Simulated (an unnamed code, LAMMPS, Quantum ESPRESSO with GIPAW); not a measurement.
# 29Si and 17O NMR of a model of amorphous germanium-doped silica, part 3 of 4

LAMMPS, the unnamed code and Quantum ESPRESSO with GIPAW; PBE.

So far. Step 3 (Electric field gradients): Electrostatic potential energy in the ab plane at fractional z = 0.597, with atoms of Ge and Si and O within 0.2 Å of it. With pseudopotentials it is smooth inside the atoms' cores, unlike the true potential.

**5. GIPAW: job nmr**

Level of this step: DFT, PBE, plane-wave PAW (pslibrary 1.0.0 recipes), scalar-relativistic, GIPAW shieldings (Quantum ESPRESSO with GIPAW).

A weak, long-wave magnetic field induces currents, and the field that they make at each nucleus is its shielding.

File nmr.in:

```
&inputgipaw
  job = 'nmr'
  prefix = 'x'
  tmp_dir = './tmp/'
  restart_mode = 'from_scratch'
  verbosity = 'low'
  q_gipaw = 0.01
  spline_ps = .true.
  conv_threshold = 1.0d-12
  use_nmr_macroscopic_shape = .false.
  pawproj(1) = .true.
  pawproj(2) = .true.
  pawproj(3) = .true.
/
```

Run with:

```console
$ mpirun -np 4 gipaw.x -in nmr.in > nmr.out
```

The program printed:

```text
[banner, memory and clock lines left out]
[a note of our patched build left out]

     Parallelizing q-star over 1 images

     IMPORTANT: XC functional enforced from input :
     Exchange-correlation= PBE
                           (   1   4   3   4   0   0   0)
     Any further DFT definition will be discarded
     Please, verify this is what you really want

     Check: negative core charge=   -0.000003
[...]
alpha_pv=     47.1159 eV

     spline_ps is .false., expect some extrapolation errors

     q-space interpolation up to    60.00 Rydberg

     GIPAW job: nmr
     NMR macroscopic correction: no
[...]
Computing the magnetic susceptibility     isolve=0    ethr=  0.1000E-11
     Starting from scratch
     k-point #    1 of     1      pool #  1

     End of magnetic susceptibility calculation

     f-sum rule (1st term):
          -265.3901          0.1185          0.0656
             0.1164       -265.3829          0.0865
             0.0644          0.0838       -265.3369

     f-sum rule (2nd term):
            -5.8214         -0.0001         -0.0008
             0.0016         -5.8080         -0.0010
             0.0008          0.0020         -5.8160

     f-sum rule (should be  -271.1215):
          -271.2116          0.1185          0.0648
             0.1180       -271.1909          0.0855
             0.0651          0.0858       -271.1529

[... susceptibilities left out ...]
     Contributions to the NMR chemical shifts: -------------------------------

     Macroscopic shape contribution in ppm:                    0.00
             0.0000          0.0000          0.0000
             0.0000          0.0000          0.0000
             0.0000          0.0000          0.0000

     Core contribution in ppm:

     Atom  1  Ge  pos: (  0.224629  0.491360  0.634808)  core sigma:        2451.73
     Atom  2  Ge  pos: (  0.642980  0.067917  0.997949)  core sigma:        2451.73
     Atom  3  Ge  pos: (  0.602155  0.255717  0.532239)  core sigma:        2451.73
     Atom  4  Ge  pos: (  0.831495  0.295385  0.299287)  core sigma:        2451.73
     Atom  5  Si  pos: (  0.963500  0.699950  0.642116)  core sigma:         837.79
     Atom  6  Si  pos: (  0.293595  0.314398  0.376448)  core sigma:         837.79
     Atom  7  Si  pos: (  0.886824  0.610467  0.341769)  core sigma:         837.79
     Atom  8  Si  pos: (  0.182276  0.239437  0.841339)  core sigma:         837.79
     Atom  9  Si  pos: (  0.609841  0.357852  0.037187)  core sigma:         837.79
[...]
Atom 17  Si  pos: (  0.590207  0.736614  0.309243)  core sigma:         837.79
     Atom 18  O   pos: (  0.715850  0.439610  0.880525)  core sigma:         271.07
     Atom 19  O   pos: (  0.935658  0.848949  0.723473)  core sigma:         271.07
     Atom 20  O   pos: (  0.222474  0.179572  0.298980)  core sigma:         271.07
     Atom 21  O   pos: (  1.038596  0.173981  0.812249)  core sigma:         271.07
     Atom 22  O   pos: (  0.452648  0.671197  0.235980)  core sigma:         271.07
[...]
Atom 51  O   pos: (  0.633591  0.879676  0.224394)  core sigma:         271.07

     Bare contribution in ppm:

     Atom  1  Ge  pos: (  0.224629  0.491360  0.634808)  bare sigma:          28.62
[...]
Atom  2  Ge  pos: (  0.642980  0.067917  0.997949)  bare sigma:          28.71
[...]
Atom  3  Ge  pos: (  0.602155  0.255717  0.532239)  bare sigma:          28.69
[...]
Atom  4  Ge  pos: (  0.831495  0.295385  0.299287)  bare sigma:          28.52
[...]
Atom  5  Si  pos: (  0.963500  0.699950  0.642116)  bare sigma:         -26.39
[...]
Atom  6  Si  pos: (  0.293595  0.314398  0.376448)  bare sigma:         -26.01
[...]
Atom  7  Si  pos: (  0.886824  0.610467  0.341769)  bare sigma:         -26.21
[...]
Atom 27  O   pos: (  0.954046  0.175689  0.233195)  Total sigma:         205.29
[...]
O      27    anisotropy:     86.40    eta:    0.0916
[...]
Atom 28  O   pos: (  0.619160  0.655128  0.722465)  Total sigma:         193.21
[...]
O      28    anisotropy:     63.83    eta:    0.2204
[...]
Atom 29  O   pos: (  0.986648  0.652544  0.211043)  Total sigma:         211.52
[...]
O      29    anisotropy:     89.24    eta:    0.0414
[...]
Atom 30  O   pos: (  0.160914  0.205284  0.025067)  Total sigma:         203.81
[...]
O      30    anisotropy:     81.42    eta:    0.1283
[...]
Atom 31  O   pos: (  0.529726  0.885960  0.930339)  Total sigma:         185.13
[...]
O      31    anisotropy:     57.33    eta:    0.2414
[...]
Atom 32  O   pos: (  0.573286  0.237909  1.005805)  Total sigma:         184.52
[...]
O      32    anisotropy:     76.39    eta:    0.3412
[...]
Atom 33  O   pos: (  0.193907  0.358920  0.509173)  Total sigma:         179.76
[...]
O      33    anisotropy:     73.11    eta:    0.2191
[...]
Atom 34  O   pos: (  0.401165  0.824396  0.694969)  Total sigma:         203.89
[...]
O      34    anisotropy:     63.33    eta:    0.1551
[...]
Atom 35  O   pos: (  0.241742  0.626060  0.067119)  Total sigma:         209.61
[...]
O      35    anisotropy:     76.37    eta:    0.2142
[...]
Atom 36  O   pos: (  0.722576  0.629603  0.299615)  Total sigma:         196.39
[...]
O      36    anisotropy:     74.85    eta:    0.1104
[...]
Atom 37  O   pos: (  0.723346  0.360953  0.164379)  Total sigma:         199.24
[...]
O      37    anisotropy:     82.86    eta:    0.2218
[...]
Atom 38  O   pos: (  0.130082  0.648076  0.625122)  Total sigma:         190.63
[...]
O      38    anisotropy:     85.34    eta:    0.5299
[...]
Atom 39  O   pos: (  0.920608  0.711419  0.476396)  Total sigma:         203.91
[...]
O      39    anisotropy:     76.69    eta:    0.2147
[...]
Atom 40  O   pos: (  0.550100  0.762851  0.473160)  Total sigma:         209.32
[...]
O      40    anisotropy:     85.00    eta:    0.1861
[...]
Atom 41  O   pos: (  0.912831  0.443372  0.376126)  Total sigma:         185.00
[...]
O      41    anisotropy:     63.21    eta:    0.3820
[...]
Atom 42  O   pos: (  0.191921  0.405101  0.794911)  Total sigma:         195.01
[...]
O      42    anisotropy:     79.34    eta:    0.5203
[...]
Atom 43  O   pos: (  0.824004  0.961299  0.959764)  Total sigma:         209.41
[...]
O      43    anisotropy:     96.03    eta:    0.1092
[...]
Atom 44  O   pos: (  0.574207  0.135452  0.668521)  Total sigma:         193.33
[...]
O      44    anisotropy:     86.36    eta:    0.3053
[...]
Atom 45  O   pos: (  0.070500  0.811769  0.936295)  Total sigma:         203.43
[...]
O      45    anisotropy:     87.56    eta:    0.0432
[...]
Atom 46  O   pos: (  0.295518  0.445009  0.267648)  Total sigma:         202.95
[...]
O      46    anisotropy:     94.82    eta:    0.1928
[...]
Atom 47  O   pos: (  0.318753  0.157301  0.780232)  Total sigma:         206.32
[...]
O      47    anisotropy:     97.72    eta:    0.0330
[...]
Atom 48  O   pos: (  0.879120  0.567935  0.710214)  Total sigma:         199.61
[...]
O      48    anisotropy:     75.52    eta:    0.1701
[...]
Atom 49  O   pos: (  0.152267  0.863188  0.193281)  Total sigma:         208.51
[...]
O      49    anisotropy:     78.96    eta:    0.0643
[...]
Atom 50  O   pos: (  0.476488  0.463347  0.055957)  Total sigma:         211.76
[...]
O      50    anisotropy:     94.14    eta:    0.1029
[...]
Atom 51  O   pos: (  0.633591  0.879676  0.224394)  Total sigma:         196.12
[...]
O      51    anisotropy:     69.04    eta:    0.2236
[...]
```

This build of gipaw.x prints that it isn't audited and that its numbers are no references by themselves.

The f-sum rule, a check on cutoff and mesh, is missed by at most 0.090 electrons on its diagonal, or 0.002 an atom. Its off-diagonal terms don't vanish on a single k-point.

**6. NMR parameters atom by atom**

A spectrum shows classes of sites and no single atoms, so each atom is labelled by its neighbours.

Reference lines, from the same functional and files: 29Si: δ = (307.6 − σ) / 1.246, zero at TMS, fitted to 11 measured sites in Al2Si2O5(OH)4, Al2SiO5, BaSiO3, Li2Si2O5, LiAlSi2O6, Mg3Si4O10(OH)2, Na2Si2O5, SiO2 and SrLi2SiO4 and others, with a scatter of 1.4 ppm (standard error over the points kept); 17O: δ = (263.5 − σ) / 1.182, zero at liquid water, fitted to 7 measured sites in Al2O3, Li2SO4·H2O, MgO, Na2Si2O5 and SiO2, with a scatter of 5.0 ppm (standard error over the points kept). Those crystals were relaxed in atoms and cell by the unnamed code on the PAW set used for this model (soft_1). The σ that goes into the lines is σ_iso plus the shape term of a spherical sample, 7.2 ppm here. The silicon line rests on four-coordinate oxides alone. Of the shifts, some of 29Si (fitted from -108.5 to -68 ppm) lie beyond the fitted range, where the error can exceed the scatter.

The shieldings hold no macroscopic shape term. Neighbours count within bond cut-offs, each next neighbour once, also across a shared edge; Qn counts bridges to any network cation, and angles are those at anions between two network cations; modifiers count anions within a fixed reach (Li 2.6, Na and Ca 3.0, Sr 3.2, Ba 3.4, K 3.45 Å to O), and bonds to H stay out of an anion's mean; (×n) marks like atoms. Qn is a tetrahedron with n bridging anions; a number in brackets is a coordination number. C_Q is for 17O and 73Ge.

| atom | surroundings | further | mean bond (Å) | bridge angle (°) | σ_iso (ppm) | span (ppm) | δ_iso (ppm) | C_Q (MHz) | η_Q |
| --- | --- | --- | --- | --- | --- | --- | --- | --- | --- |
| Ge1 | Ge[4] | next 4 Si | 1.759 | 134 | 1377 | 75 | - | -23.8 | 0.79 |
| Ge2 | Ge[4] | next 4 Si | 1.758 | 141 | 1393 | 56 | - | -11.01 | 0.85 |
| Ge3 | Ge[4] | next 1 Ge, 3 Si | 1.756 | 146 | 1408 | 51 | - | -17.17 | 0.95 |
| Ge4 | Ge[4] | next 1 Ge, 3 Si | 1.761 | 140 | 1389 | 71 | - | -11.96 | 0.55 |
| Si5 | Q4 | next 1 Ge, 3 Si | 1.633 | 139 | 425.7 | 29.0 | -100.6 | - | - |
| Si6 | Q4 | next 2 Ge, 2 Si | 1.629 | 147 | 433.4 | 19.5 | -106.7 | - | - |
| Si7 | Q4 | next 1 Ge, 3 Si | 1.631 | 142 | 429.5 | 10.3 | -103.6 | - | - |
| Si8 | Q4 | next 1 Ge, 3 Si | 1.635 | 147 | 433.1 | 29.4 | -106.5 | - | - |
| Si9 | Q4 | next 2 Ge, 2 Si | 1.624 | 149 | 435.4 | 9.6 | -108.3 | - | - |
| Si10 | Q4 | next 4 Si | 1.622 | 149 | 437.6 | 28.4 | -110.2 | - | - |
| Si11 | Q4 | next 1 Ge, 3 Si | 1.631 | 146 | 433.0 | 19.5 | -106.4 | - | - |
| Si12 | Q4 | next 4 Si | 1.628 | 147 | 436.5 | 23.1 | -109.2 | - | - |
| Si13 | Q4 | next 2 Ge, 2 Si | 1.633 | 140 | 424.8 | 15.9 | -99.9 | - | - |
| Si14 | Q4 | next 1 Ge, 3 Si | 1.624 | 144 | 432.6 | 19.0 | -106.1 | - | - |
| Si15 | Q4 | next 1 Ge, 3 Si | 1.634 | 137 | 424.1 | 16.4 | -99.3 | - | - |
| Si16 | Q4 | next 1 Ge, 3 Si | 1.638 | 150 | 438.2 | 29.1 | -110.6 | - | - |
| Si17 | Q4 | next 1 Ge, 3 Si | 1.625 | 145 | 432.7 | 19.6 | -106.2 | - | - |
| O18 | bridging Si-O-Si | - | 1.615 | 152 | 210.8 | - | 38.5 | -6.27 | 0.10 |
| O19 | bridging Si-O-Si | - | 1.641 | 141 | 220.2 | - | 30.6 | -6.69 | 0.14 |
| O20 | bridging Si-O-Si | - | 1.629 | 145 | 219.1 | - | 31.4 | -6.44 | 0.15 |
| O21 | bridging Si-O-Si | - | 1.645 | 138 | 205.2 | - | 43.2 | -6.54 | 0.24 |
| O22 | bridging Si-O-Si | - | 1.612 | 154 | 206.5 | - | 42.2 | -6.19 | 0.13 |
| O23 | bridging Ge-O-Ge | - | 1.764 | 126 | 171.5 | - | 71.7 | -8.08 | 0.74 |
| O24 | bridging Ge-O-Si | - | 1.693 | 161 | 202.5 | - | 45.5 | -8.49 | 0.05 |
| O25 | bridging Ge-O-Si | - | 1.693 | 154 | 195.4 | - | 51.5 | -8.17 | 0.19 |
| O26 | bridging Ge-O-Si | - | 1.701 | 140 | 194.4 | - | 52.4 | -7.64 | 0.24 |
| O27 | bridging Ge-O-Si | - | 1.692 | 147 | 205.3 | - | 43.2 | -8.07 | 0.25 |
| O28 | bridging Si-O-Si | - | 1.633 | 132 | 193.2 | - | 53.4 | -5.54 | 0.33 |
| O29 | bridging Si-O-Si | - | 1.619 | 157 | 211.5 | - | 37.9 | -6.49 | 0.07 |
| O30 | bridging Si-O-Si | - | 1.629 | 148 | 203.8 | - | 44.4 | -6.38 | 0.19 |
| O31 | bridging Ge-O-Si | - | 1.703 | 124 | 185.1 | - | 60.2 | -7.07 | 0.55 |
| O32 | bridging Ge-O-Si | - | 1.688 | 136 | 184.5 | - | 60.7 | -7.05 | 0.42 |
| O33 | bridging Ge-O-Si | - | 1.701 | 128 | 179.8 | - | 64.8 | -7.06 | 0.44 |
| O34 | bridging Si-O-Si | - | 1.629 | 129 | 203.9 | - | 44.3 | -5.53 | 0.44 |
| O35 | bridging Si-O-Si | - | 1.633 | 138 | 209.6 | - | 39.5 | -6.30 | 0.34 |
| O36 | bridging Si-O-Si | - | 1.625 | 143 | 196.4 | - | 50.7 | -6.06 | 0.20 |
| O37 | bridging Ge-O-Si | - | 1.693 | 158 | 199.2 | - | 48.3 | -8.37 | 0.01 |
| O38 | bridging Ge-O-Si | - | 1.688 | 134 | 190.6 | - | 55.6 | -7.45 | 0.32 |
| O39 | bridging Si-O-Si | - | 1.635 | 140 | 203.9 | - | 44.3 | -6.21 | 0.26 |
| O40 | bridging Si-O-Si | - | 1.632 | 148 | 209.3 | - | 39.7 | -6.53 | 0.24 |
| O41 | bridging Ge-O-Si | - | 1.706 | 129 | 185.0 | - | 60.3 | -7.53 | 0.39 |
| O42 | bridging Ge-O-Si | - | 1.701 | 134 | 195.0 | - | 51.8 | -7.63 | 0.26 |
| O43 | bridging Ge-O-Si | - | 1.695 | 169 | 209.4 | - | 39.7 | -8.81 | 0.04 |
| O44 | bridging Ge-O-Si | - | 1.698 | 141 | 193.3 | - | 53.3 | -7.83 | 0.25 |
| O45 | bridging Si-O-Si | - | 1.627 | 149 | 203.4 | - | 44.7 | -6.30 | 0.13 |
| O46 | bridging Si-O-Si | - | 1.619 | 155 | 203.0 | - | 45.1 | -6.28 | 0.11 |
| O47 | bridging Si-O-Si | - | 1.620 | 166 | 206.3 | - | 42.3 | -6.71 | 0.13 |
| O48 | bridging Si-O-Si | - | 1.626 | 139 | 199.6 | - | 48.0 | -5.74 | 0.25 |
| O49 | bridging Si-O-Si | - | 1.633 | 144 | 208.5 | - | 40.4 | -6.30 | 0.21 |
| O50 | bridging Si-O-Si | - | 1.627 | 151 | 211.8 | - | 37.7 | -6.55 | 0.20 |
| O51 | bridging Ge-O-Si | - | 1.699 | 135 | 196.1 | - | 50.9 | -7.89 | 0.39 |

Gathered by surroundings (P_Q = |C_Q| (1 + η²/3)^½):

| nucleus | surroundings | atoms | scale | mean (ppm) | range (ppm) | mean P_Q (MHz) |
| --- | --- | --- | --- | --- | --- | --- |
| 29Si | Q4 | 13 | δ_iso | -105.7 | -110.6 to -99.3 | - |
| 17O | bridging Ge-O-Ge | 1 | δ_iso | 71.7 | - | 8.78 |
| 17O | bridging Ge-O-Si | 14 | δ_iso | 52.7 | 39.7 to 64.8 | 7.91 |
| 17O | bridging Si-O-Si | 19 | δ_iso | 42.0 | 30.6 to 53.4 | 6.32 |
| 73Ge | Ge[4] | 4 | σ_iso | 1392 | 1377 to 1408 | 17.62 |

Simulated spectrum: 29Si MAS at 12.5 kHz, 9.4 T (79.6 MHz), lines broadened by 4 ppm; rigid lattice, with dipolar and J couplings left out.

δ (ppm), intensity and a bar:
```
    -82.9       0.00 
    -84.1       0.00 
    -85.4       0.00 
    -86.7       0.00 
    -87.9       0.01 
    -89.2       0.01 
    -90.5       0.01 
    -91.7       0.01 
    -93.0       0.02 
    -94.3       0.02 #
    -95.5       0.05 #
    -96.8       0.12 ####
    -98.1       0.28 ########
    -99.3       0.45 ##############
   -100.2       0.49 ###############
   -100.6       0.48 ##############
   -101.8       0.40 ############
   -103.1       0.41 ############
   -104.4       0.60 ##################
   -105.6       0.88 ##########################
   -106.8       1.00 ##############################
   -106.9       1.00 ##############################
   -108.2       0.89 ###########################
   -109.4       0.74 ######################
   -110.7       0.54 ################
   -112.0       0.29 #########
   -113.2       0.12 ####
   -114.5       0.05 #
   -115.8       0.03 #
   -117.0       0.02 #
   -118.3       0.01 
   -119.6       0.01 
   -120.8       0.01 
   -122.1       0.01 
   -123.3       0.01 
   -124.6       0.00 
   -125.9       0.00 
   -127.0       0.00
```

Well-separated maxima, weaker and overlapping ones left out (ppm: height): -100.2: 0.49, -106.8: 1.00.

Simulated spectrum: 17O fast MAS, 23.5 T (135.7 MHz), central transition to second order, lines broadened by 8 ppm; rigid lattice, with dipolar and J couplings and satellite transitions left out.

δ (ppm), intensity and a bar:
```
    107.0       0.00 
    102.2       0.00 
     97.4       0.00 
     92.7       0.00 
     87.9       0.00 
     83.2       0.00 
     78.4       0.00 
     73.6       0.01 
     68.9       0.02 #
     64.1       0.04 #
     59.3       0.08 ##
     54.6       0.16 #####
     49.8       0.30 #########
     45.0       0.51 ###############
     40.3       0.77 #######################
     35.5       0.97 #############################
     33.1       1.00 ##############################
     30.8       0.98 #############################
     26.0       0.89 ###########################
     21.2       0.72 #####################
     16.5       0.47 ##############
     11.7       0.29 #########
      6.9       0.16 #####
      2.2       0.09 ###
     -2.6       0.04 #
     -7.3       0.02 #
    -12.1       0.01 
    -16.9       0.01 
    -21.6       0.00 
    -26.4       0.00 
    -31.2       0.00 
    -35.9       0.00 
    -40.7       0.00 
    -45.4       0.00 
    -50.2       0.00 
    -55.0       0.00 
    -59.3       0.00
```

Well-separated maxima, weaker and overlapping ones left out (ppm: height): 33.1: 1.00.

[end of part 3 of 4]

[Banner, clock, file and message-heading lines were taken out of the pw.x and gipaw.x logs.]

[Logs are printed without paths, hosts, clocks, repeated set-up lines and the standing remarks that a program may print on its own settings, such as how far it seeks lower states.]

[Hosts, paths, dates, database ids (printed as entryN), source tags and the programs' standing remarks are cut or masked in the printed files.]

[Where a shifted k mesh is named, it is that of the shielding runs; field gradients and relaxations by the unnamed code can have run on the unshifted mesh.]

[This study's Quantum ESPRESSO runs used a patched development version (8.0dev).]
